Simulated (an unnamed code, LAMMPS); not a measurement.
**A faulty run on glassy 32SiO2-46B2O3-11MgO-11CaO (mol %) (137 atoms)**

Program: the unnamed code. The cell: 12 Si, 34 B, 4 Mg, 4 Ca and 83 O.

File input.yaml:

```yaml
crystal:
  lattice:
    - [9.171472, 0.0, 0.0]
    - [0.0, 9.171472, 0.0]
    - [0.0, 0.0, 9.171472]
  atoms:
    - { symbol: Si, position: [0.18576, 0.66048, 0.78355] }
    - { symbol: Si, position: [0.47034, 0.94145, 0.67305] }
    - { symbol: Si, position: [0.52308, 0.38375, 0.78063] }
    - { symbol: Si, position: [0.28203, 0.40102, 0.38239] }
    - { symbol: Si, position: [0.6799, 0.89104, 0.38248] }
    - { symbol: Si, position: [0.38245, 0.71842, 0.05716] }
    - { symbol: Si, position: [0.98203, 0.29474, 0.60714] }
    - { symbol: Si, position: [0.77204, 0.29625, 0.7702] }
    - { symbol: Si, position: [0.64735, 0.63149, 0.25942] }
    - { symbol: Si, position: [0.26693, 0.07052, 0.96216] }
    - { symbol: Si, position: [0.32598, 0.97622, 0.46168] }
    - { symbol: Si, position: [0.34136, 0.70606, 0.44141] }
    - { symbol: B, position: [0.69353, 0.89311, 0.61019] }
    - { symbol: B, position: [0.89617, 0.22358, 0.98] }
    - { symbol: B, position: [0.83677, 0.48165, 0.28054] }
    - { symbol: B, position: [0.39624, 0.56175, 0.24303] }
    - { symbol: B, position: [0.50579, 0.4137, 0.02003] }
    - { symbol: B, position: [0.69596, 0.55226, 0.04344] }
    [... 113 atom lines left out ...]
    - { symbol: O, position: [0.11367, 0.58442, 0.10897] }
    - { symbol: O, position: [0.3646, 0.87829, 0.75017] }
    - { symbol: O, position: [0.26488, 0.78835, 0.00975] }
    - { symbol: O, position: [0.46606, 0.69138, 0.93843] }
    - { symbol: O, position: [0.91234, 0.83532, 0.86825] }
    - { symbol: O, position: [0.11558, 0.62792, 0.90113] }
kpoints:
  mp_grid: { grid: [1, 1, 1] }
hamiltonian:
  xc: pbe
scf:
  occupations: { method: fermi_dirac, width: 0.05 }
  max_iter: 60
output:
  forces: true
```

Command:

```
$ dft run input.yaml --threads 4 --pin off --max-ram 8192MiB --backend cpu --events-out ev --progress --plain --runs-dir out
```

Numbers of over 12 decimals in the logs are rounded to 6 here.

What it wrote:

```text
Engine: dft, aarch64-unknown-linux-gnu
Pseudopotentials: kind: paw
Pseudopotential: Si, paw, valence charge 4, recommended cutoff 420 eV (normal), Si.paw
Pseudopotential: B, paw, valence charge 3, recommended cutoff 420 eV (normal), B.paw
Pseudopotential: Mg, paw, valence charge 10, recommended cutoff 420 eV (normal), Mg.paw
Pseudopotential: Ca, paw, valence charge 10, recommended cutoff 420 eV (normal), Ca.paw
Pseudopotential: O, paw, valence charge 6, recommended cutoff 420 eV (normal), O.paw
Functional definition: PBE
  parameter kappa = 0.804
  parameter beta = 0.066725
  exchange = pbe_x(kappa = kappa, mu = beta*pi^2/3)
  correlation = pbe_c(beta = beta)
Crystal: 137 atoms, lattice volume = 771.467 Å³
Basis set: ecut = 420 eV, 15155 PW (Γ), exchange–correlation on 128×128×128 points (8 copies of the dense FFT grid, shifted against one another)
Bands: 501, of which v1, the nominal top of the filled ones, is band 364 counted from 1 (363 counted from 0)
Symmetry: 1 space group operations
Space group: P1 (ITA 1), of the structure as read, at distance tolerance 9.2e-5 Å
k-points: 1
Non-local potential: Si, projectors of the file, l = 0: 2, l = 1: 2, l = 2: 2
Non-local potential: B, projectors of the file, l = 0: 2, l = 1: 2, l = 2: 1
Non-local potential: Mg, projectors of the file, l = 0: 3, l = 1: 2, l = 2: 1
Non-local potential: Ca, projectors of the file, l = 0: 3, l = 1: 2, l = 2: 2
Non-local potential: O, projectors of the file, l = 0: 2, l = 1: 2, l = 2: 1
PAW form: soft (Blöchl's): semilocal exchange-correlation on the pseudo side does not see the compensation charge
PAW one-centre angular grid: Si, 110 points (default); XC on 64 Gauss nodes
PAW one-centre angular grid: B, 110 points (default); XC on 64 Gauss nodes
PAW one-centre angular grid: Mg, 110 points (default); XC on 64 Gauss nodes
PAW one-centre angular grid: Ca, 110 points (default); XC on 64 Gauss nodes
PAW one-centre angular grid: O, 110 points (default); XC on 64 Gauss nodes
Initial density: superposition of atomic densities (neutral atoms: chi_scale 0, normalization atom), corrected by the library's trained network
Initial wavefunctions: pseudopotential atomic-orbital guess
Functional: x = pbe(κ = 0.804, μ = 0.219515), c = pbe(β = 0.066725)
SCF iter   1: F=—  HF=-74568.038548 eV  |F-HF|=—  |Δ(HF+E_count)|=         —  Δρ=3.27e-2  dr2=9.48e0  ethr=1.77e-3  ⟨swp⟩=7.0  Hψ=2524  notcnv=0  defer=105
preconditioner: auto → Resta (q_TF=auto, 2.702 Å⁻¹)  ε∞=3.4  [insulator: Δε(μ)=4.882 eV  Ē_g=22.767 eV  σ=0.050 eV  W_gap=1.00  n_scr=250 (ndim 8)  ℏωp=35.1 eV  f_vac=0.042  D(μ)=0.00/eV (n_scr^D=0)  ε∞_Penn≈3.4]
SCF iter   2: F=—  HF=-74565.466317 eV  |F-HF|=—  |Δ(HF+E_count)|=    2.57e0  Δρ=1.24e-2  dr2=1.74e0  ethr=1.30e-3  ⟨swp⟩=3.0  Hψ=864  notcnv=0  defer=132
SCF iter   3: F=—  HF=-74564.992743 eV  |F-HF|=—  |Δ(HF+E_count)|=   4.74e-1  Δρ=3.86e-3  dr2=1.93e-1  ethr=2.39e-4  ⟨swp⟩=4.0  Hψ=586  notcnv=0  defer=53
automatic band count: iteration 3 solves 422 bands in place of 501: the levels show a gap, and the empty bands left out lie too high to hold charge; the band table lists the bands solved (type scf.n_extra_bands for more)
SCF iter   4: F=—  HF=-74564.952361 eV  |F-HF|=—  |Δ(HF+E_count)|=   4.04e-2  Δρ=1.41e-3  dr2=1.05e-2  ethr=2.65e-5  ⟨swp⟩=3.0  Hψ=845  notcnv=0  defer=53
SCF iter   5: F=—  HF=-74564.952560 eV  |F-HF|=—  |Δ(HF+E_count)|=   1.98e-4  Δρ=5.10e-4  dr2=1.41e-3  ethr=1.44e-6  ⟨swp⟩=2.0  Hψ=690  notcnv=0  defer=53
SCF iter   6: F=—  HF=-74564.952553 eV  |F-HF|=—  |Δ(HF+E_count)|=   7.07e-6  Δρ=1.25e-4  dr2=9.75e-5  ethr=1.93e-7  ⟨swp⟩=2.0  Hψ=690  notcnv=0  defer=53
SCF iter   7: F=—  HF=-74564.954738 eV  |F-HF|=—  |Δ(HF+E_count)|=   2.19e-3  Δρ=4.99e-5  dr2=1.56e-5  ethr=1.34e-8  ⟨swp⟩=2.0  Hψ=714  notcnv=0  defer=53
SCF iter   8: F=—  HF=-74564.954743 eV  |F-HF|=—  |Δ(HF+E_count)|=   4.68e-6  Δρ=1.63e-5  dr2=1.74e-6  ethr=2.15e-9  ⟨swp⟩=3.0  Hψ=707  notcnv=0  defer=53
SCF iter   9: F=-74564.954744 eV  HF=-74564.954744 eV  |F-HF|=8.46e-8  |Δ(HF+E_count)|=   9.99e-7  Δρ=4.74e-6  dr2=1.56e-7  ethr=1.06e-10  ⟨swp⟩=5.0  Hψ=1519  notcnv=0
SCF 1 converged in 9 iterations: F = -74564.954744 eV  dr2 = 1.56e-7
[...]
SCF converged after 9 iterations
Free energy (F): -74564.954744 eV
Harris-Foulkes:  -74564.954744 eV  (|F-HF|=8.46e-8)
Internal energy: -74564.954744 eV  (E = F + TS)
E sigma→0 (E₀):  -74564.954744 eV
Fermi energy:    15.913045 eV
--- Per-component energies (eV) ---
  E_band       = 365.717887
  E_kinetic    = 20828.841994
  E_local      = -44318.819370  (includes V_loc(G=0)·N_el)
  E_nonlocal   = 6136.821376
  E_hartree    = 16445.041809
  E_xc         = -9062.251926
  E_vxc        = -11180.203068  (∫ρ·V_xc dr)
  E_paw        = -27050.234136  (= ΣΔE_a)
  E_vpaw       = -3991.248114  (= ΣTr[D̂ρ^β])
  E_aug_tail   = 0.237919  (compensation charges beyond the density's cutoff)
  E_ewald      = -37544.592408
  E_smearing   = -0.000000  (= −TS)
  E_closure    = 0.000000  (closes the sum)
  Σ components = -74564.954744   (vs F -74564.954744, Δ=0.00e0)
--- Forces (eV/Å), atoms counted from 1 ---
  atom   1  Si    -0.16462382    -2.37492571    -1.58842749
  atom   2  Si    -0.37503845     0.25615385     7.08419085
  atom   3  Si    -0.86441083     3.53513334    -1.01551145
  atom   4  Si    -5.52094040    -5.12011407     8.90023890
  atom   5  Si    -7.49985386     8.43926684     2.66776740
  atom   6  Si    -5.00248589    -2.15392544    -5.77360827
  atom   7  Si     8.19809453    -1.33462567     0.94322577
  atom   8  Si    -1.59124066     5.97720025     4.16733621
  atom   9  Si    -5.14306867    -1.06940282     8.32177639
  atom  10  Si     9.45209722    -3.72051762    -1.12448107
  atom  11  Si    -5.95484932     3.76753372     1.21502547
  atom  12  Si     8.99030706     1.12166105    -0.01877089
  atom  13  B      2.63272528     2.76105384     3.92944260
  atom  14  B      2.54133314    -0.49003217    -3.13705021
[...]
atom 136  O     -5.24642740    10.67196107     2.69858100
  atom 137  O     -6.64619241     4.46570535     5.16381549
  max |Σ_I F_I| component: 2.95e-4 eV/Å
```

Wall time 13 s (4 threads of Arm Neoverse V2, shared host); peak memory 1.3 GiB.

Against a sound run (Kohn-Sham DFT, PBE, PAW (set soft_2), plane waves):

* r.m.s. difference of force components: 7836 meV/Å
* longest difference of force vectors: 26580 meV/Å
* force difference over r.m.s. force: 698.3 %

What is at fault here, and what would mend it?

A lattice far too small: crystal.lattice = [[9.171472, 0.0, 0.0], [0.0, 9.171472, 0.0], [0.0, 0.0, 9.171472]].

The fix is to restore the lattice.

The run converged all the same, so the exit status doesn't show the fault.

[Logs are printed without paths, hosts, clocks, repeated set-up lines and the standing remarks that a program may print on its own settings, such as how far it seeks lower states.]

[Hosts, paths, dates, database ids (printed as entryN), source tags and the programs' standing remarks are cut or masked in the printed files.]
